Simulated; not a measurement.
# A breaking trace: apex to apex contact, between Cu (111) faces with pyramids, part 2 of 6

Aim: conductance and force as the electrodes are drawn apart.

DFT PBE, plane waves, PAW; relaxation of a junction, electrodes held but for their tips (the session's first sound run).

So far. Step 2 (Relaxing the junction, displacement -1 Å): The largest force component on a free atom ends at 0.023 eV/Å, under the limit of 0.06. 

## 3. Transmission between the leads, displacement -1 Å

This step: DFT PBE, plane waves, PAW; transmission of a junction between electrodes.

The cell is now read as a scatterer between two semi-infinite leads, named by two sites one period apart. The scattering states in its self-consistent potential are matched to the leads' states at each energy. A mesh across the current samples the surface zone of the faces.

The input, input.yaml:

```yaml
crystal:
  lattice:
    - [7.7003928471, 0.0, 0.0]
    - [3.8501964236, 6.6687358247, 0.0]
    - [0.0, 0.0, 19.8787417418]
  atoms:
    - { symbol: Cu, position: [0.722222222, 0.722222222, -1.0e-10] }
    - { symbol: Cu, position: [0.722222222, 0.055555556, -1.0e-10] }
    - { symbol: Cu, position: [0.722222222, 0.388888889, -1.0e-10] }
    - { symbol: Cu, position: [0.055555556, 0.722222222, -1.0e-10] }
    - { symbol: Cu, position: [0.0555555557, 0.0555555557, -1.0e-10] }
    - { symbol: Cu, position: [0.0555555557, 0.3888888887, -1.0e-10] }
    - { symbol: Cu, position: [0.388888889, 0.722222222, -1.0e-10] }
    - { symbol: Cu, position: [0.3888888887, 0.0555555557, -1.0e-10] }
    - { symbol: Cu, position: [0.388888889, 0.388888889, -1.0e-10] }
    - { symbol: Cu, position: [0.8333333333, 0.8333333333, 0.1054282759] }
    - { symbol: Cu, position: [0.833333333, 0.166666667, 0.1054282759] }
    - { symbol: Cu, position: [0.833333333, 0.5, 0.1054282759] }
    - { symbol: Cu, position: [0.166666667, 0.833333333, 0.1054282759] }
    - { symbol: Cu, position: [0.1666666667, 0.1666666667, 0.1054282759] }
    - { symbol: Cu, position: [0.166666667, 0.5, 0.1054282759] }
    - { symbol: Cu, position: [0.5, 0.833333333, 0.1054282759] }
    - { symbol: Cu, position: [0.5, 0.166666667, 0.1054282759] }
    - { symbol: Cu, position: [0.5, 0.5, 0.1054282759] }
    - { symbol: Cu, position: [0.9444444443, 0.9444444443, 0.2108565524] }
    - { symbol: Cu, position: [0.944444444, 0.277777778, 0.2108565524] }
    - { symbol: Cu, position: [0.9444444443, 0.6111111113, 0.2108565524] }
    - { symbol: Cu, position: [0.277777778, 0.944444444, 0.2108565524] }
    - { symbol: Cu, position: [0.277777778, 0.277777778, 0.2108565524] }
    - { symbol: Cu, position: [0.277777778, 0.611111111, 0.2108565524] }
    - { symbol: Cu, position: [0.6111111113, 0.9444444443, 0.2108565524] }
    - { symbol: Cu, position: [0.611111111, 0.277777778, 0.2108565524] }
    - { symbol: Cu, position: [0.611111111, 0.611111111, 0.2108565524] }
    - { symbol: Cu, position: [0.3857777819, 0.3857777819, 0.3062803785] }
    - { symbol: Cu, position: [0.7284444363, 0.3857777819, 0.3062803785] }
    - { symbol: Cu, position: [0.3857777819, 0.7284444363, 0.3062803785] }
    - { symbol: Cu, position: [0.5, 0.5, 0.3928966375] }
    - { symbol: Cu, position: [0.5, 0.5, 0.5016750862] }
    - { symbol: Cu, position: [0.6142222181, 0.6142222181, 0.5882913452] }
    - { symbol: Cu, position: [0.2715555637, 0.6142222181, 0.5882913452] }
    - { symbol: Cu, position: [0.6142222181, 0.2715555637, 0.5882913452] }
    - { symbol: Cu, position: [0.388888889, 0.388888889, 0.6837151714] }
    - { symbol: Cu, position: [0.388888889, 0.722222222, 0.6837151714] }
    - { symbol: Cu, position: [0.3888888887, 0.0555555557, 0.6837151714] }
    - { symbol: Cu, position: [0.722222222, 0.388888889, 0.6837151714] }
    - { symbol: Cu, position: [0.722222222, 0.722222222, 0.6837151714] }
    - { symbol: Cu, position: [0.722222222, 0.055555556, 0.6837151714] }
    - { symbol: Cu, position: [0.0555555557, 0.3888888887, 0.6837151714] }
    - { symbol: Cu, position: [0.055555556, 0.722222222, 0.6837151714] }
    - { symbol: Cu, position: [0.0555555557, 0.0555555557, 0.6837151714] }
    - { symbol: Cu, position: [0.5, 0.5, 0.7891434479] }
    - { symbol: Cu, position: [0.5, 0.833333333, 0.7891434479] }
    - { symbol: Cu, position: [0.5, 0.166666667, 0.7891434479] }
    - { symbol: Cu, position: [0.833333333, 0.5, 0.7891434479] }
    - { symbol: Cu, position: [0.8333333333, 0.8333333333, 0.7891434479] }
    - { symbol: Cu, position: [0.833333333, 0.166666667, 0.7891434479] }
    - { symbol: Cu, position: [0.166666667, 0.5, 0.7891434479] }
    - { symbol: Cu, position: [0.166666667, 0.833333333, 0.7891434479] }
    - { symbol: Cu, position: [0.1666666667, 0.1666666667, 0.7891434479] }
    - { symbol: Cu, position: [0.611111111, 0.611111111, 0.8945717239] }
    - { symbol: Cu, position: [0.6111111113, 0.9444444443, 0.8945717239] }
    - { symbol: Cu, position: [0.611111111, 0.277777778, 0.8945717239] }
    - { symbol: Cu, position: [0.9444444443, 0.6111111113, 0.8945717239] }
    - { symbol: Cu, position: [0.9444444443, 0.9444444443, 0.8945717239] }
    - { symbol: Cu, position: [0.944444444, 0.277777778, 0.8945717239] }
    - { symbol: Cu, position: [0.277777778, 0.611111111, 0.8945717239] }
    - { symbol: Cu, position: [0.277777778, 0.944444444, 0.8945717239] }
    - { symbol: Cu, position: [0.277777778, 0.277777778, 0.8945717239] }
kpoints:
  mp_grid: { grid: [4, 4, 1] }
scf:
  occupations: { method: fermi_dirac, width: 0.1 }
hamiltonian:
  xc: pbe
output:
  transmission:
    leads: [[53, 0]]
    e_range: [-0.28, 0.28]
    de: 0.035
    kmesh: [4, 4]
  write_potential: true
  write_density: true
  volumetric_format: npy
```

Command:

```console
$ dft run input.yaml --threads 8 --pin off --max-ram 20480MiB --backend cpu --events-out ev --progress --plain --runs-dir out
```

Numbers of over 12 decimals in the logs are rounded to 6 here.

The log of the run:

```text
[...]
Crystal: 62 atoms, lattice volume = 1020.811 Å³
Basis set: ecut = 420 eV, 19885 PW (Γ)
Bands: 707, of which v1, the nominal top of the filled ones, is band 589 counted from 1 (588 counted from 0)
Symmetry: 12 space group operations
[...]
k-points: 4 of 16
[...]
SCF iter   1: F=—  HF=-410747.594251 eV  |F-HF|=—  |Δ(HF+E_count)|=         —  Δρ=3.29e-3  dr2=1.48e-1  ethr=1.77e-3  ⟨swp⟩=5.8  Hψ=10069  notcnv=0  defer=163
[...]
SCF iter  11: F=-410747.581534 eV  HF=-410747.581534 eV  |F-HF|=1.05e-8  |Δ(HF+E_count)|=   3.89e-8  Δρ=1.84e-6  dr2=4.33e-8  ethr=8.49e-12  ⟨swp⟩=11.5  Hψ=13809  notcnv=0
SCF 1 converged in 11 iterations: F = -410747.581534 eV  dr2 = 4.33e-8
[...]
transmission: 15 of 100 steps passed
transmission: 25 of 100 steps passed
[...]
transmission: 100 of 100 steps passed
WARN: The output density's exchange-correlation potential varies sharply where the density is thin. Do not read a vacuum level from v_tot or v_xc, or from such a field of the output density. On a cell that repeats whose density bears no net charge and no dipole along the vacuum's axis use v_es (v_loc + v_h of the components); under efield.dipole_correction with no amplitude use v_es + v_field, which holds any externa [...]
SCF converged after 11 iterations
Free energy (F): -410747.581534 eV
[...]
Internal energy: -410746.801654 eV  (E = F + TS)
E sigma→0 (E₀):  -410747.191594 eV
Entropy (-TS):   -0.779881 eV (-12.579 meV/atom)
Fermi energy:    10.746450 eV
[...]
--- Band table (eV) ---
  k-point 0: bands = [... 585 lower, 9.9238, 9.9611, 9.9611, 9.9626, 10.0487, 10.5271, 10.7649, 10.7649, ... 114 higher]
  k-point 1: bands = [... 585 lower, 10.1560, 10.2120, 10.4244, 10.4677, 10.4738, 10.7234, 10.7673, 10.9447, ... 114 higher]
  k-point 2: bands = [... 585 lower, 10.7227, 10.7335, 10.7346, 10.7747, 10.7887, 10.9333, 10.9689, 11.1666, ... 114 higher]
  k-point 3: bands = [... 585 lower, 10.5562, 10.7478, 10.7693, 10.7909, 10.8460, 10.9413, 11.1647, 11.2384, ... 114 higher]
--- Transmission ---
  basis      : 451 plane waves across, 25 finite elements along
  points     : 4, standing for a mesh of 4 x 4
  filling    : by the input's occupations and mesh, since the crystals that have channels conduct as metals do. If one of these is a semiconductor, that mesh has misplaced its level
  energies   : 17 from -0.280000 to 0.280000 eV about the Fermi level, 0.035000 eV apart; the leads are filled to 0.000000 eV, and channels, transmission and decay are at 0.000000 eV
  crystal 0  : Cu9, at the sites [53, 0], period 2.0958 Å, over 12.57 Å; its Hamiltonian steps by up to 27.6 meV: too much for a lead, lay more layers or, if its atoms are ordered, name the step of that order
    offset         : up to 0.0000 Å between an atom of the period and one for which it stands
    filled         : 16.5 meV over the level at which it is neutral
    channels       : 7.312500e0 a spin
    conductance    : 1.1025e15 S/m² at 300 K; may be off by some 0.1 % by where its bands' edges are placed, 19.2 % from the k-mesh, 0.1 % from the distance to neutral
  junction   : crystal 0 to crystal 0, -0.35 to 17.43 Å
    transmission   : 1.011650e0 a spin
    conductance    : 1.5245e14 S/m² at 300 K (1.7932e14 on every other point, 1.5087e14 on every other energy)
    error estimate : 1.0 % from the energy spacing and 1.5 % from band edges of the leads and from resonances (wavevectors taken as independent; lower de), 36.7 % from the k-mesh, 10.2 % from the steps of its leads' Hamiltonians or their offsets (lay more layers), 2.8 % from the distance to neutral
    resistance     : 5.6531e-3 Ω µm² beyond half of each lead's own
```

Elapsed: 10 min, on 8 threads of Intel Xeon at 2.70GHz, shared host; peak memory 11 GiB.

Numbers from this step:

```
energy at zero smearing                                      : -410747.1916 eV
transmission at the energy nearest the Fermi level, one spin : 1.012
step of the lead's Hamiltonian                               : 27.6 meV
conductance of the junction                                  : 1.010 G₀
conductance of the bulk lead, a 3×3 cell, mean over the mesh : 7.307 G₀
channels of the bulk lead, one spin, mean over the mesh      : 7.312
```

Transmission, one spin against energy, zero at the Fermi level:

| energy (eV) | transmission, one spin |
| --- | --- |
| -0.280 | 1.07 |
| -0.245 | 1.06 |
| -0.210 | 1.05 |
| -0.175 | 1.02 |
| -0.140 | 0.953 |
| -0.105 | 0.835 |
| -0.070 | 0.875 |
| -0.035 | 0.940 |
| 0.000 | 1.01 |
| 0.035 | 1.08 |
| 0.070 | 1.13 |
| 0.105 | 1.17 |
| 0.140 | 1.20 |
| 0.175 | 1.21 |
| 0.210 | 1.23 |
| 0.245 | 1.24 |
| 0.280 | 1.25 |

The open channels of the lead, one spin by energy, zero at the Fermi level:

| energy (eV) | open channels of the lead, one spin |
| --- | --- |
| -0.280 | 7.31 |
| -0.245 | 7.69 |
| -0.210 | 7.69 |
| -0.175 | 7.69 |
| -0.140 | 7.69 |
| -0.105 | 7.31 |
| -0.070 | 7.31 |
| -0.035 | 7.31 |
| 0.000 | 7.31 |
| 0.035 | 7.31 |
| 0.070 | 7.31 |
| 0.105 | 7.31 |
| 0.140 | 7.31 |
| 0.175 | 7.31 |
| 0.210 | 7.31 |
| 0.245 | 7.31 |
| 0.280 | 7.31 |

The planar mean of the electrostatic potential energy, less the Fermi level by z:

| z (Å) | planar mean of the electrostatic potential energy, less the Fermi level (eV) |
| --- | --- |
| 0.0 | -17.2 |
| 0.5 | -9.37 |
| 1.0 | -0.0288 |
| 1.5 | -6.69 |
| 2.0 | -16.8 |
| 2.5 | -12.0 |
| 3.0 | -0.665 |
| 3.5 | -4.19 |
| 4.0 | -15.9 |
| 4.5 | -13.9 |
| 5.0 | -1.43 |
| 5.5 | -0.0371 |
| 6.0 | -2.64 |
| 6.5 | -1.02 |
| 7.0 | 2.52 |
| 7.5 | 2.17 |
| 8.0 | 2.20 |
| 8.5 | 3.56 |
| 9.0 | 4.06 |
| 9.5 | 2.88 |
| 10.0 | 2.01 |
| 10.5 | 2.50 |
| 11.0 | 1.41 |
| 11.5 | -2.34 |
| 12.0 | -1.87 |
| 12.5 | 0.796 |
| 13.0 | -6.70 |
| 13.5 | -16.7 |
| 14.0 | -11.8 |
| 14.5 | -0.606 |
| 15.0 | -4.34 |
| 15.5 | -16.0 |
| 16.0 | -13.9 |
| 16.5 | -1.65 |
| 17.0 | -2.32 |
| 17.5 | -14.5 |
| 18.0 | -15.6 |
| 18.5 | -3.65 |
| 19.0 | -0.738 |
| 19.5 | -12.5 |

By hand: the program gives 1.5245 × 10^14 S/m² over the cell's cross-section of 51.35 Å² = 5.135 × 10^-19 m², so one cell conducts 7.829 × 10^-5 S. Divided by G0 = 2e²/h = 7.748 × 10^-5 S this is 1.01 G0, a resistance of 12.8 kΩ.

The conductance is 1.01 G₀. The lead's Hamiltonian steps by 27.6 meV, which the program calls too much for a lead. The largest term of the program's error estimate is 37 %, from the k-mesh.

## 4. Relaxing the junction, displacement -0.7 Å

This step: DFT PBE, plane waves, PAW; relaxation of a junction, electrodes held but for their tips.

The electrodes are moved to a displacement of -0.7 Å, starting from the last relaxed geometry, with the added length put in thirds behind each tip atom and into one gap between the tips; the free atoms then relax.

The cell differs from the one that the last finished run ended in (c 19.879 → 20.179 Å).

The input, input.yaml:

```yaml
crystal:
  lattice:
    - [7.7003928471, 0.0, 0.0]
    - [3.8501964236, 6.6687358247, 0.0]
    - [0.0, 0.0, 20.1787417418]
  atoms:
    - { symbol: Cu, position: [0.722222222, 0.722222222, 0.0] }
    - { symbol: Cu, position: [0.722222222, 0.055555556, 0.0] }
    - { symbol: Cu, position: [0.722222222, 0.388888889, 0.0] }
    - { symbol: Cu, position: [0.055555556, 0.722222222, 0.0] }
    - { symbol: Cu, position: [0.055555556, 0.055555556, 0.0] }
    - { symbol: Cu, position: [0.055555556, 0.388888889, 0.0] }
    - { symbol: Cu, position: [0.388888889, 0.722222222, 0.0] }
    - { symbol: Cu, position: [0.388888889, 0.055555556, 0.0] }
    - { symbol: Cu, position: [0.388888889, 0.388888889, 0.0] }
    - { symbol: Cu, position: [0.833333333, 0.833333333, 0.10386086] }
    - { symbol: Cu, position: [0.833333333, 0.166666667, 0.10386086] }
    - { symbol: Cu, position: [0.833333333, 0.5, 0.10386086] }
    - { symbol: Cu, position: [0.166666667, 0.833333333, 0.10386086] }
    - { symbol: Cu, position: [0.166666667, 0.166666667, 0.10386086] }
    - { symbol: Cu, position: [0.166666667, 0.5, 0.10386086] }
    - { symbol: Cu, position: [0.5, 0.833333333, 0.10386086] }
    - { symbol: Cu, position: [0.5, 0.166666667, 0.10386086] }
    - { symbol: Cu, position: [0.5, 0.5, 0.10386086] }
    - { symbol: Cu, position: [0.944444444, 0.944444444, 0.20772172] }
    - { symbol: Cu, position: [0.944444444, 0.277777778, 0.20772172] }
    - { symbol: Cu, position: [0.944444444, 0.611111111, 0.20772172] }
    - { symbol: Cu, position: [0.277777778, 0.944444444, 0.20772172] }
    - { symbol: Cu, position: [0.277777778, 0.277777778, 0.20772172] }
    - { symbol: Cu, position: [0.277777778, 0.611111111, 0.20772172] }
    - { symbol: Cu, position: [0.611111111, 0.944444444, 0.20772172] }
    - { symbol: Cu, position: [0.611111111, 0.277777778, 0.20772172] }
    - { symbol: Cu, position: [0.611111111, 0.611111111, 0.20772172] }
    - { symbol: Cu, position: [0.385777782, 0.385777782, 0.301726868] }
    - { symbol: Cu, position: [0.728444436, 0.385777782, 0.301726868] }
    - { symbol: Cu, position: [0.385777782, 0.728444436, 0.301726868] }
    - { symbol: Cu, position: [0.5, 0.5, 0.392011102] }
    - { symbol: Cu, position: [0.5, 0.5, 0.504128038] }
    - { symbol: Cu, position: [0.614222218, 0.614222218, 0.594412272] }
    - { symbol: Cu, position: [0.271555564, 0.614222218, 0.594412272] }
    - { symbol: Cu, position: [0.614222218, 0.271555564, 0.594412272] }
    - { symbol: Cu, position: [0.388888889, 0.388888889, 0.688417419] }
    - { symbol: Cu, position: [0.388888889, 0.722222222, 0.688417419] }
    - { symbol: Cu, position: [0.388888889, 0.055555556, 0.688417419] }
    - { symbol: Cu, position: [0.722222222, 0.388888889, 0.688417419] }
    - { symbol: Cu, position: [0.722222222, 0.722222222, 0.688417419] }
    - { symbol: Cu, position: [0.722222222, 0.055555556, 0.688417419] }
    - { symbol: Cu, position: [0.055555556, 0.388888889, 0.688417419] }
    - { symbol: Cu, position: [0.055555556, 0.722222222, 0.688417419] }
    - { symbol: Cu, position: [0.055555556, 0.055555556, 0.688417419] }
    - { symbol: Cu, position: [0.5, 0.5, 0.79227828] }
    - { symbol: Cu, position: [0.5, 0.833333333, 0.79227828] }
    - { symbol: Cu, position: [0.5, 0.166666667, 0.79227828] }
    - { symbol: Cu, position: [0.833333333, 0.5, 0.79227828] }
    - { symbol: Cu, position: [0.833333333, 0.833333333, 0.79227828] }
    - { symbol: Cu, position: [0.833333333, 0.166666667, 0.79227828] }
    - { symbol: Cu, position: [0.166666667, 0.5, 0.79227828] }
    - { symbol: Cu, position: [0.166666667, 0.833333333, 0.79227828] }
    - { symbol: Cu, position: [0.166666667, 0.166666667, 0.79227828] }
    - { symbol: Cu, position: [0.611111111, 0.611111111, 0.89613914] }
    - { symbol: Cu, position: [0.611111111, 0.944444444, 0.89613914] }
    - { symbol: Cu, position: [0.611111111, 0.277777778, 0.89613914] }
    - { symbol: Cu, position: [0.944444444, 0.611111111, 0.89613914] }
    - { symbol: Cu, position: [0.944444444, 0.944444444, 0.89613914] }
    - { symbol: Cu, position: [0.944444444, 0.277777778, 0.89613914] }
    - { symbol: Cu, position: [0.277777778, 0.611111111, 0.89613914] }
    - { symbol: Cu, position: [0.277777778, 0.944444444, 0.89613914] }
    - { symbol: Cu, position: [0.277777778, 0.277777778, 0.89613914] }
kpoints:
  mp_grid: { grid: [2, 2, 1] }
scf:
  occupations: { method: fermi_dirac, width: 0.1 }
hamiltonian:
  xc: pbe
relax:
  constraints:
    - { sites: [0, 1, 2, 3, 4, 5, 6, 7, 8, 9, 10, 11, 12, 13, 14, 15, 16, 17, 18, 19, 20, 21, 22, 23, 24, 25, 26, 35, 36, 37, 38, 39, 40, 41, 42, 43, 44, 45, 46, 47, 48, 49, 50, 51, 52, 53, 54, 55, 56, 57, 58, 59, 60, 61] }
  f_tol: 0.06
  max_steps: 35
basis:
  ecutwfc: "350 eV"
```

The log of the run:

```text
[...]
Crystal: 62 atoms, lattice volume = 1036.216 Å³
Basis set: ecut = 350 eV, 15379 PW (Γ), exchange–correlation on 96×96×250 points (8 copies of the dense FFT grid, shifted against one another)
Bands: 707, of which v1, the nominal top of the filled ones, is band 589 counted from 1 (588 counted from 0)
Symmetry: 12 space group operations
[...]
k-points: 2 of 4
[...]
- { symbol: Cu, position: [0.055556, 0.388889, -1.4516127815906864e-10] }
    - { symbol: Cu, position: [0.388889, 0.722222, -1.4516127815906864e-10] }
    - { symbol: Cu, position: [0.388889, 0.055556, -1.4516127815906864e-10] }
[...]
- { symbol: Cu, position: [0.944444444, 0.277778, 0.896139] }
    - { symbol: Cu, position: [0.277778, 0.611111, 0.896139] }
    - { symbol: Cu, position: [0.277778, 0.944444, 0.896139] }
    - { symbol: Cu, position: [0.277778, 0.277778, 0.896139] }
[key lines of the parts left out:]
SCF converged after 10 iterations
Free energy (F): -410745.618512 eV
Fermi energy:    10.552043 eV
```

Elapsed: 53 s, on 8 threads; peak memory 4.7 GiB; 5.8 min of CPU time.

Step by step:

| step | energy less that of the first step (eV) | largest force component (eV/Å) |
| --- | --- | --- |
| 1 | 0.0000 | 0.2825 |
| 2 | -0.0302 | 0.1962 |
| 3 | -0.0532 | 0.0182 |

The run keeps the 12 symmetry operations that it works with, so distortions that break them were not tested.

The atoms that moved most (Å):

| atom | dx | dy | dz | length |
| --- | --- | --- | --- | --- |
| Cu33 | -0.036 | -0.021 | -0.025 | 0.048 |
| Cu34 | 0.036 | -0.021 | -0.025 | 0.048 |
| Cu35 | 0.000 | 0.041 | -0.025 | 0.048 |
| Cu29 | -0.036 | 0.021 | 0.025 | 0.048 |
| Cu30 | 0.000 | -0.041 | 0.025 | 0.048 |
| Cu28 | 0.036 | 0.021 | 0.025 | 0.048 |
| Cu32 | 0.000 | 0.000 | -0.019 | 0.019 |
| Cu31 | 0.000 | 0.000 | 0.019 | 0.019 |

By hand: the energy changes by -0.3018 eV over 0.30 Å, a mean force of -1.006 eV/Å × 1.602 = -1.61 nN, on the relaxations' thin mesh.

The largest force component on a free atom ends at 0.018 eV/Å, under the limit of 0.06. 

(Part 2 of 6 ends here.)

[Logs are printed without paths, hosts, clocks, repeated set-up lines and the standing remarks that a program may print on its own settings, such as how far it seeks lower states.]

[Hosts, paths, dates, database ids (printed as entryN), source tags and the programs' standing remarks are cut or masked in the printed files.]
